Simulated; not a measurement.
# Cu(111) / 1 layer hBN / Ni(111): current against voltage, part 2 of 2

How does Cu(111) / 1 layer hBN / Ni(111) conduct as the bias rises, and where does the voltage fall?

unnamed code; plane-wave DFT, PBE+D3(BJ), PAW files, collinear spin; relaxation of a short slab with its lowest layers held; PAW set soft_1 (the session's first sound run).

So far. Step 2 (Relaxation of a short slab): One spacing between layers goes from 3.20 Å at the start to 2.51 Å. The largest force component on a free atom ends at 0.019 eV/Å, under the tolerance of 0.03, after 7 steps.

### Step 3. Under bias

Bulk layers are now laid under and over the relaxed middle, so that the leads repeat exactly. The density is solved on a 9×9 mesh with one point along the slab's normal, since vacuum closes the cell; the transmission takes a finer 26×26 mesh, because tunnelling weighs small parts of the zone. The current is taken at 300 K, and the energy step of 0.036 eV resolves that Fermi function; the density is filled with the wider smearing of 0.1 eV, which the coarser mesh needs. The outer part of each lead acts as a reservoir. Both signs of the bias are run because the two electrodes differ.

w

This step: plane-wave DFT, PBE, PAW files, collinear spin; density and current solved under bias between two reservoirs (Landauer), middle relaxed in a short slab, bulk layers laid on; PAW set soft_1.

System of this step: Cu(111) / 1 layer hBN / Ni(111). The cell holds 29 atoms: 14 Cu, 1 N, 1 B and 13 Ni. Cell: a = 2.556 Å, b = 2.556 Å, c = 68.859 Å, α = 90.0°, β = 90.0°, γ = 120.0°. It derives from BN and Cu and Ni. Regions: left lead, 14 atoms (14 Cu); barrier, 2 atoms (1 N and 1 B); right lead, 13 atoms (13 Ni). Vacuum lies along c.

input.yaml reads:

```yaml
crystal:
  lattice:
    - [2.5561627297, 0.0, 0.0]
    - [-1.2780813649, 2.2137018601, 0.0]
    - [0.0, 0.0, 68.8591031109]
  atoms:
    - { symbol: Cu, position: [0.6666666667, 0.3333333333, 0.101656857] }
    - { symbol: Cu, position: [0.0, 0.0, 0.1319665479] }
    - { symbol: Cu, position: [0.3333333333, 0.6666666667, 0.1622762388] }
    - { symbol: Cu, position: [0.6666666667, 0.3333333333, 0.1925859296] }
    - { symbol: Cu, position: [0.0, 0.0, 0.2228956205] }
    - { symbol: Cu, position: [0.3333333333, 0.6666666667, 0.2532053114] }
    - { symbol: Cu, position: [0.6666666667, 0.3333333333, 0.2835150023] }
    - { symbol: Cu, position: [0.0, 0.0, 0.3138246931] }
    - { symbol: Cu, position: [0.3333333333, 0.6666666667, 0.344134384] }
    - { symbol: Cu, position: [0.6666666667, 0.3333333333, 0.3744440749] }
    - { symbol: Cu, position: [0.0, 0.0, 0.4047537658] }
    - { symbol: Cu, position: [0.3333333333, 0.6666666667, 0.4350634566] }
    - { symbol: Cu, position: [0.6666666667, 0.3333333333, 0.4646807487] }
    - { symbol: Cu, position: [0.0, 0.0, 0.4941039704] }
    - { symbol: "N", position: [0.0, 0.0, 0.5304924695] }
    - { symbol: B, position: [0.3333333333, 0.6666666667, 0.5328081816] }
    - { symbol: Ni, position: [0.0, 0.0, 0.5608786346], spin: 1.0 }
    - { symbol: Ni, position: [0.3333333333, 0.6666666667, 0.5894762189], spin: 1.0 }
    - { symbol: Ni, position: [0.6666666667, 0.3333333333, 0.6175550302], spin: 1.0 }
    - { symbol: Ni, position: [0.0, 0.0, 0.6456338415], spin: 1.0 }
    - { symbol: Ni, position: [0.3333333333, 0.6666666667, 0.6737126528], spin: 1.0 }
    - { symbol: Ni, position: [0.6666666667, 0.3333333333, 0.701791464], spin: 1.0 }
    - { symbol: Ni, position: [0.0, 0.0, 0.7298702753], spin: 1.0 }
    - { symbol: Ni, position: [0.3333333333, 0.6666666667, 0.7579490866], spin: 1.0 }
    - { symbol: Ni, position: [0.6666666667, 0.3333333333, 0.7860278979], spin: 1.0 }
    - { symbol: Ni, position: [0.0, 0.0, 0.8141067091], spin: 1.0 }
    - { symbol: Ni, position: [0.3333333333, 0.6666666667, 0.8421855204], spin: 1.0 }
    - { symbol: Ni, position: [0.6666666667, 0.3333333333, 0.8702643317], spin: 1.0 }
    - { symbol: Ni, position: [0.0, 0.0, 0.898343143], spin: 1.0 }
magnetization:
  spin_polarized: true
kpoints:
  mp_grid: { grid: [9, 9, 1] }
hamiltonian:
  xc: pbe
  pseudopotentials: { kind: paw, paw: { folder: soft_1 } }
scf:
  occupations: { method: fermi_dirac, width: 0.1 }
  max_iter: 80
output:
  current_voltage:
    leads: [[4, 5], [23, 24]]
    bias: [0.5, -0.5, 1.0, -1.0]
    kmesh: [26, 26]
    de: 0.036
    electrode_ends: [13, 16]
  write_potential: true
  write_density: true
  volumetric_format: npy
  elf: true
```

On the command line:

```
$ dft run input.yaml --threads 4 --pin off --max-ram 15360MiB --backend cpu --events-out ev --progress --plain --runs-dir out
```

Numbers of over 12 decimals in the logs are rounded to 6 here.

The log of the run:

```text
[...]
Crystal: 29 atoms, lattice volume = 389.645 Å³
Basis set: ecut = 420 eV, 7773 PW (Γ)
Bands: 313, of which v1, the nominal top of the filled ones, is band 254 counted from 1 (253 counted from 0)
Symmetry: 6 space group operations
[...]
k-points: 12 of 81 (time reversal used)
[...]
Starting moments: Σ|m| = 13 μB on 13 of 29 sites
[...]
SCF iter   1: F=—  HF=-169208.162549 eV  |F-HF|=—  |Δ(HF+E_count)|=         —  Δρ=2.02e-1 (↑1.75e-1 ↓2.02e-1)  dr2=1.84e4  dr2_m=1.86e1  M=1.833 μB ∫|m|=2.229 μB  β_m=0.30  ethr=3.10e-3  ⟨swp⟩=6.7  Hψ=29655  notcnv=0  defer=195
[...]
SCF iter  21: F=-169209.222601 eV  HF=-169209.222601 eV  |F-HF|=7.04e-8  |Δ(HF+E_count)|=   2.88e-9  Δρ=1.66e-6 (↑9.97e-7 ↓1.66e-6)  dr2=7.19e-8  dr2_m=1.22e-9  M=7.757 μB ∫|m|=8.904 μB  ethr=1.96e-11  ⟨swp⟩=11.5  Hψ=34303  notcnv=0
SCF 1 converged in 21 iterations: F = -169209.222601 eV  dr2 = 7.19e-8
[...]
bias +0 V, iteration  1: dr2 1.22e-1 eV, mean Fermi level 13.0258 eV
bias +0 V, iteration  2: dr2 6.40e-2 eV, mean Fermi level 13.0264 eV
bias +0 V, iteration  3: dr2 1.82e-2 eV, mean Fermi level 13.0259 eV
bias +0 V, iteration  4: dr2 1.65e-2 eV, mean Fermi level 13.0287 eV
bias +0 V, iteration  5: dr2 1.33e-2 eV, mean Fermi level 13.0266 eV
bias +0 V, iteration  6: dr2 7.33e-3 eV, mean Fermi level 13.0276 eV
bias +0 V, iteration  7: dr2 2.31e-3 eV, mean Fermi level 13.0277 eV
bias +0 V, iteration  8: dr2 4.58e-4 eV, mean Fermi level 13.0277 eV
bias +0 V, iteration  9: dr2 1.90e-4 eV, mean Fermi level 13.0279 eV
bias +0 V, iteration 10: dr2 2.84e-4 eV, mean Fermi level 13.0279 eV
bias +0 V, iteration 11: dr2 7.89e-5 eV, mean Fermi level 13.0279 eV
bias +0 V, iteration 12: dr2 2.19e-5 eV, mean Fermi level 13.0277 eV
bias +0 V, iteration 13: dr2 8.72e-6 eV, mean Fermi level 13.0279 eV
bias +0 V, iteration 14: dr2 7.66e-6 eV, mean Fermi level 13.0279 eV
bias +0 V, iteration 15: dr2 3.57e-6 eV, mean Fermi level 13.0279 eV
bias +0 V, iteration 16: dr2 2.20e-6 eV, mean Fermi level 13.0279 eV
bias +0 V, iteration 17: dr2 6.96e-7 eV, mean Fermi level 13.0279 eV
bias +0 V, iteration 18: dr2 1.06e-7 eV, mean Fermi level 13.0279 eV
bias +0 V, iteration 19: dr2 5.63e-8 eV, mean Fermi level 13.0279 eV
bias +0.5 V, iteration  1: dr2 2.46e2 eV, mean Fermi level 13.2014 eV
bias +0.5 V, iteration  2: dr2 9.06e1 eV, mean Fermi level 13.1318 eV
bias +0.5 V, iteration  3: dr2 1.69e0 eV, mean Fermi level 13.0612 eV
bias +0.5 V, iteration  4: dr2 2.54e-1 eV, mean Fermi level 13.0216 eV
bias +0.5 V, iteration  5: dr2 2.91e-1 eV, mean Fermi level 13.0428 eV
bias +0.5 V, iteration  6: dr2 2.10e-1 eV, mean Fermi level 13.0356 eV
bias +0.5 V, iteration  7: dr2 8.53e-2 eV, mean Fermi level 13.0372 eV
bias +0.5 V, iteration  8: dr2 2.22e-2 eV, mean Fermi level 13.0354 eV
bias +0.5 V, iteration  9: dr2 3.25e-3 eV, mean Fermi level 13.0349 eV
bias +0.5 V, iteration 10: dr2 3.27e-3 eV, mean Fermi level 13.0335 eV
bias +0.5 V, iteration 11: dr2 1.19e-3 eV, mean Fermi level 13.0346 eV
bias +0.5 V, iteration 12: dr2 3.18e-4 eV, mean Fermi level 13.0346 eV
bias +0.5 V, iteration 13: dr2 7.33e-5 eV, mean Fermi level 13.0348 eV
bias +0.5 V, iteration 14: dr2 3.47e-5 eV, mean Fermi level 13.0345 eV
bias +0.5 V, iteration 15: dr2 2.84e-5 eV, mean Fermi level 13.0348 eV
bias +0.5 V, iteration 16: dr2 2.43e-5 eV, mean Fermi level 13.0347 eV
bias +0.5 V, iteration 17: dr2 3.83e-6 eV, mean Fermi level 13.0348 eV
bias +0.5 V, iteration 18: dr2 2.03e-6 eV, mean Fermi level 13.0348 eV
bias +0.5 V, iteration 19: dr2 6.55e-7 eV, mean Fermi level 13.0348 eV
bias +0.5 V, iteration 20: dr2 8.51e-7 eV, mean Fermi level 13.0348 eV
bias +0.5 V, iteration 21: dr2 9.10e-7 eV, mean Fermi level 13.0348 eV
[...]
bias -1 V, iteration 16: dr2 9.02e-5 eV, mean Fermi level 13.0000 eV
bias -1 V, iteration 17: dr2 1.18e-5 eV, mean Fermi level 13.0001 eV
bias -1 V, iteration 18: dr2 1.36e-5 eV, mean Fermi level 13.0000 eV
bias -1 V, iteration 19: dr2 4.94e-6 eV, mean Fermi level 13.0001 eV
bias -1 V, iteration 20: dr2 2.85e-6 eV, mean Fermi level 13.0000 eV
bias -1 V, iteration 21: dr2 4.95e-6 eV, mean Fermi level 13.0001 eV
bias -1 V, iteration 22: dr2 3.74e-6 eV, mean Fermi level 13.0000 eV
bias -1 V, iteration 23: dr2 6.18e-7 eV, mean Fermi level 13.0000 eV
bias -1 V, iteration 24: dr2 5.24e-7 eV, mean Fermi level 13.0000 eV
bias -1 V, iteration 25: dr2 2.88e-7 eV, mean Fermi level 13.0001 eV
bias -1 V, iteration 26: dr2 1.63e-7 eV, mean Fermi level 13.0000 eV
bias -1 V, iteration 27: dr2 8.85e-8 eV, mean Fermi level 13.0001 eV
transmission: 560 of 5600 steps passed
transmission: 1120 of 5600 steps passed
[...]
transmission: 5600 of 5600 steps passed
[...]
SCF converged after 21 iterations
Magnetization: 7.7572 μB (257.8786 up, 250.1214 down)
Absolute magnetization: 8.9175 μB (∫|ρ↑−ρ↓|, with the PAW one-centre terms)
[...]
Per-site moments (μB) at R_I (Å): [(-5.494592094007864e-5, 1.054417), (-4.48461805600427e-5, 1.054417), (-6.48773508374463e-5, 1.054417), (-5.3964952700815644e-5, 1.054417), (-4.2085980084105366e-5, 1.054417), (-9.782007323814314e-5, 1.054417), (-9.762751046797787e-5, 1.054417), (-0.000110942, 1.054417), (1.453695430746675e-5, 1.054417), (-8.786479144872411e-5, 1.054417), (0.000206673, 1.054417), (-5.177930639596638e [...]
Free energy (F): -169209.222601 eV
[...]
Internal energy: -169208.383184 eV  (E = F + TS)
E sigma→0 (E₀):  -169208.802893 eV
Entropy (-TS):   -0.839417 eV (-28.945 meV/atom)
Fermi energy:    13.023007 eV
[...]
--- Band table (eV; the first three rows and the last of 24) ---
  k-point 0 ↑: bands = [... 250 lower, 11.7447, 11.7447, 11.7934, 11.7934, 11.8047, 11.8047, 11.8385, 11.8385, ... 55 higher]
  k-point 1 ↑: bands = [... 250 lower, 11.7792, 11.8067, 11.8316, 11.8528, 11.8665, 11.9084, 11.9123, 11.9131, ... 55 higher]
  k-point 2 ↑: bands = [... 250 lower, 11.8664, 11.9137, 11.9741, 12.0046, 12.0700, 12.1061, 12.1719, 12.1778, ... 55 higher]
  k-point 11 ↓: bands = [... 250 lower, 16.2312, 16.2560, 16.2721, 16.3005, 16.3544, 16.3788, 16.4291, 16.4658, ... 55 higher]
--- Current–voltage curve ---
  leads      : [4, 5] from 7.00 to 29.96 and [23, 24] from 40.59 to 61.86 Å, reservoirs outside 21.61 and 48.32
  electrodes : end at 34.02 and 38.62 Å
  density    : 329 bands, filled at a thermal energy of 1.000e-1 eV; current at 300 K
  bias (V)   current (A)   every other point   every other energy   edges, levels   drop (V)   electrons moved   misfit (meV)   iterations
        +0      0.0000e0            0.0000e0             0.0000e0        0.0000e0     +0.000            0.00e0           50.1   19
      +0.5     9.7939e-6           9.4243e-6            9.7854e-6       1.4051e-8     +0.407           6.20e-3           42.4   23
      -0.5    -8.3209e-6          -8.3908e-6           -8.3391e-6       4.7338e-8     -0.432          -6.49e-3           54.0   19
        +1     1.9139e-5           1.8567e-5            1.9144e-5       2.5492e-8     +0.811           1.28e-2           33.4   21
        -1    -1.7137e-5          -1.7087e-5           -1.7137e-5       1.9505e-7     -0.865          -1.30e-2           60.4   27
  At 0 V the conductance is 1.9284e-5 S, 3.4080e14 S/m².
```

Elapsed: 71 min, on 4 threads of Arm Neoverse V2, shared host; peak memory 5.4 GiB.

In the SCF lines HF is the Harris–Foulkes energy and dr2 the Hartree energy of the density residual, in eV; the loop may stop once dr2 is under the threshold and the program's other checks hold. Hψ counts applications of the Hamiltonian.

This step gave:

* free energy: -169209.2226 eV
* energy at zero smearing: -169208.8029 eV
* Fermi energy: 13.02 eV
* total moment: 7.757 μB
* absolute magnetization: 8.917 μB
* conductance at 0 V: 3.41e14 S/m²
* conductance at 0 V per cell: 0.2489 G₀
* current at 0.5 V: 9.79e-6 A
* voltage drop at 0.5 V: 0.4068 V
* current at -0.5 V: -8.32e-6 A
* voltage drop at -0.5 V: -0.4319 V
* current at 1 V: 1.91e-5 A
* voltage drop at 1 V: 0.8108 V
* current at -1 V: -1.71e-5 A
* voltage drop at -1 V: -0.8652 V
* cell area: 5.659 Å²

Cell area 5.659 Å². Current through one cell against bias:

```csv
bias (V),I (μA),current ampere up (μA),current_ampere down (μA)
-1.000,-17.1,-9.45,-7.68
-0.500,-8.32,-4.22,-4.10
0.000,0,0,0
0.500,9.79,4.60,5.20
1.000,19.1,9.55,9.59
```

Curves for up to five of the biases; the window between the two Fermi levels is ±V/2. The transmission per spin, zone mean, spin up by energy, zero at the mean Fermi level; read off at these points:

```csv
energy (eV),0 V,0.5 V,-0.5 V,1 V,-1 V
-0.792,-,-,-,0.228,0.188
-0.720,-,-,-,0.229,0.197
-0.648,-,-,-,0.233,0.221
-0.540,-,0.220,0.284,0.244,0.194
-0.468,-,0.220,0.280,0.245,0.230
-0.396,-,0.237,0.317,0.242,0.224
-0.324,-,0.233,0.355,0.256,0.217
-0.252,0.205,0.232,0.348,0.252,0.259
-0.144,0.224,0.228,0.207,0.241,0.267
-0.072,0.221,0.244,0.195,0.257,0.284
0.000,0.221,0.239,0.194,0.251,0.331
0.072,0.216,0.233,0.208,0.256,0.367
0.144,0.232,0.234,0.209,0.249,0.303
0.252,0.226,0.239,0.208,0.247,0.184
0.324,-,0.250,0.207,0.244,0.185
0.396,-,0.238,0.221,0.238,0.194
0.468,-,0.234,0.214,0.233,0.191
0.540,-,0.232,0.210,0.229,0.192
0.648,-,-,-,0.229,0.191
0.720,-,-,-,0.227,0.206
0.792,-,-,-,0.233,0.199
```

Curves for up to five of the biases; the window between the two Fermi levels is ±V/2. The transmission per spin, zone mean, spin down by energy, zero at the mean Fermi level; read off at these points:

```csv
energy (eV),0 V,0.5 V,-0.5 V,1 V,-1 V
-0.792,-,-,-,0.181,0.108
-0.684,-,-,-,0.195,0.110
-0.576,-,-,-,0.213,0.141
-0.468,-,0.202,0.176,0.254,0.149
-0.324,-,0.229,0.161,0.290,0.168
-0.216,0.213,0.276,0.173,0.258,0.161
-0.108,0.224,0.307,0.191,0.231,0.169
0.000,0.279,0.299,0.213,0.216,0.179
0.108,0.318,0.242,0.217,0.237,0.196
0.180,0.335,0.209,0.241,0.241,0.204
0.216,0.307,0.208,0.287,0.250,0.232
0.324,-,0.224,0.347,0.243,0.223
0.468,-,0.237,0.270,0.243,0.325
0.576,-,-,-,0.252,0.330
0.684,-,-,-,0.242,0.227
0.792,-,-,-,0.241,0.190
```

The open channels of the leads at 0 V, zone mean by energy, zero at the Fermi level:

```csv
energy (eV),channels left up,channels_left down,channels right up,channels_right down
-0.288,0.786,0.786,0.583,1.52
-0.252,0.786,0.786,0.592,1.56
-0.216,0.786,0.786,0.627,1.58
-0.180,0.786,0.786,0.636,1.60
-0.144,0.786,0.786,0.654,1.60
-0.108,0.786,0.786,0.654,1.68
-0.072,0.786,0.786,0.654,1.79
-0.036,0.803,0.803,0.654,1.89
0.000,0.803,0.803,0.672,1.97
0.036,0.803,0.803,0.672,2.08
0.072,0.786,0.786,0.672,2.05
0.108,0.786,0.786,0.672,2.13
0.144,0.786,0.786,0.707,2.15
0.180,0.803,0.803,0.707,2.08
0.216,0.803,0.803,0.707,1.83
0.252,0.839,0.839,0.725,1.69
0.288,0.839,0.839,0.734,1.45
```

Hartree potential energy less that at 0 V, planar mean against z:

```csv
z (Å),0.5 V (eV),-0.5 V (eV),1 V (eV),-1 V (eV)
0,0.0046,-0.0067,0.0109,-0.0213
5,0.225,-0.226,0.456,-0.463
10,0.246,-0.251,0.501,-0.508
15,0.217,-0.226,0.440,-0.459
20,0.183,-0.203,0.365,-0.411
25,0.179,-0.203,0.358,-0.405
30,0.189,-0.197,0.364,-0.383
35,0.125,-0.0623,0.242,-0.0868
40,-0.216,0.226,-0.430,0.459
45,-0.223,0.226,-0.444,0.452
50,-0.232,0.232,-0.460,0.463
55,-0.234,0.233,-0.461,0.462
60,-0.243,0.240,-0.480,0.473
65,-0.170,0.168,-0.339,0.330
```

Spin density in the ca plane at fractional y = 0.000, with atoms of Cu and N and Ni within 0.2 Å of it.

Ten even steps from '0' (0.0 e/Å³) to '9' (1.5 e/Å³), each cell a mean:
```
00000000000000000000000000000015410000000000
00000000000000000000000000000001000000000000
00000000000000000000000000000000000000000000
00000000000000000000000000000000000000000000
00000000000000000000000000000000000000000000
00000000000000000000000000000000000000000000
00000000000000000000000000000003200000000000
00000000000000000000000000000039810000000000
```
Columns run along c (16.0 Å, from fractional 0.40 to 0.63 of the cell), rows up along a (2.6 Å). Atoms in or near the plane, at fractional coordinates: Cu at (0.40, 0.00), Cu at (0.49, 0.00), N at (0.53, 0.00), Ni at (0.56, 0.00).

Electrostatic potential energy in the ca plane at fractional y = 0.000, with atoms of Cu and N and Ni within 0.2 Å of it. With pseudopotentials it is smooth inside the atoms' cores, unlike the true potential.

Values in eV, 5 rows by 16 columns, each cell a mean:
```
  7  12  15  12   7 -34   0  -3 -14  -1  -1  12  13  14  13  -1
 12   1  12   1  11  -1  12  10   5   8   3   9   3   8   4   6
 12  -7  10  -7  11  11  14  11   5  12  12   6  -2   4  -1  13
 10   7  13   7  10 -15   8   7   0   3  -3  11   8  11   8   1
  4  14  15  14   5 -37  -4  -9 -21   0   3  11  15  15  14   1
```
Columns run along c (16.0 Å, from fractional 0.42 to 0.65 of the cell; values clipped at the 3rd and 97th percentile), rows up along a (2.6 Å). Atoms in or near the plane, at fractional coordinates: Cu at (0.49, 0.00), N at (0.53, 0.00), Ni at (0.56, 0.00), Ni at (0.65, 0.00).

ELF in the ca plane at fractional y = 0.000, with atoms of Cu and N and Ni within 0.2 Å of it. It is the smooth field of the valence electrons, not physical close to the nuclei.

Ten even steps from '0' (0.09) to '9' (0.93), each cell a mean:
```
02410121111111121034100475374038821221111112
00101111111111111001000378873013211111111111
10011100011100011101100147752111011101011010
11111100001100001111110013321111121011011011
11111100001100001111110035542111111111011011
00001110011110111000000268873011111100011000
01210111111111111012100476574026611211111111
04720122211112221047200572064049921222111122
```
Columns run along c (16.0 Å, from fractional 0.40 to 0.63 of the cell), rows up along a (2.6 Å). Atoms in or near the plane, at fractional coordinates: Cu at (0.40, 0.00), Cu at (0.49, 0.00), N at (0.53, 0.00), Ni at (0.56, 0.00).

The biased cycles converged, and the potential of a lead differs from one period to the next by at most 60 meV, more than the few hundredths of an eV wanted.

By hand: at 1 V the transmission averages 0.247 per spin between −V/2 and V/2, so I ≈ G0 T V = 7.748×10⁻⁵ S × 0.247 × 1 V = 1.9e-5 A, against 1.9e-5 A from the program's sum.

### Step 4. Slope of the curve

e

This step: plane-wave DFT, PBE, PAW files, collinear spin; density and current solved under bias between two reservoirs (Landauer), differences of the sweep; PAW set soft_1.

The dI/dV by differences by bias:

```csv
bias (V),dI/dV by differences (G0 a cell)
-0.750,0.228
-0.250,0.215
0.250,0.253
0.750,0.241
```

Rectification, by row:

```csv
|V| (V),I(+V) / |I(-V)|
0.5,1.177
1,1.117
```

### Step 5. Results

- conductance at 0 V: 3.4e14 S/m²
- current density at -1 V: -3.03e14 A/m²
- current density at -0.5 V: -1.47e14 A/m²
- current density at 0.5 V: 1.73e14 A/m²
- current density at 1 V: 3.38e14 A/m²
- voltage drop at 1 V: 0.811 V

What this shows: The junction passes 3.4e14 A/m² at 1 V and has a conductance of 3.4e14 S/m² at 0 V. With 0.25 G0 per surface cell the junction lies between tunnelling and contact. 81.1 % of the bias falls between the cuts in the two leads at 1 V, the rest at the reservoirs. From 0.5 to 1 V in size, I/V changes by a factor of 0.98 on the positive branch (near linear) and 1.0 on the negative one (near linear). At ±1 V the current is 1.1 times larger when the lower lead has the higher Fermi level, and the half mesh gives the same sense (1.1). The leads' potential fails to repeat by up to 60 meV, more than the few hundredths of an eV wanted. On every other k-point the current differs by up to 3.8 % (at 0.5 V), a sign, though no proof, that the mesh serves. So thin a layer is no tunnel barrier yet. One magnetic start was tried, and the two spins conduct in parallel without mixing. The hBN is strained by 2.1 % in plane. Ni(111) is stretched by 2.6 % in plane to fit Cu(111).

[Logs are printed without paths, hosts, clocks, repeated set-up lines and the standing remarks that a program may print on its own settings, such as how far it seeks lower states.]

[Hosts, paths, dates, database ids (printed as entryN), source tags and the programs' standing remarks are cut or masked in the printed files.]
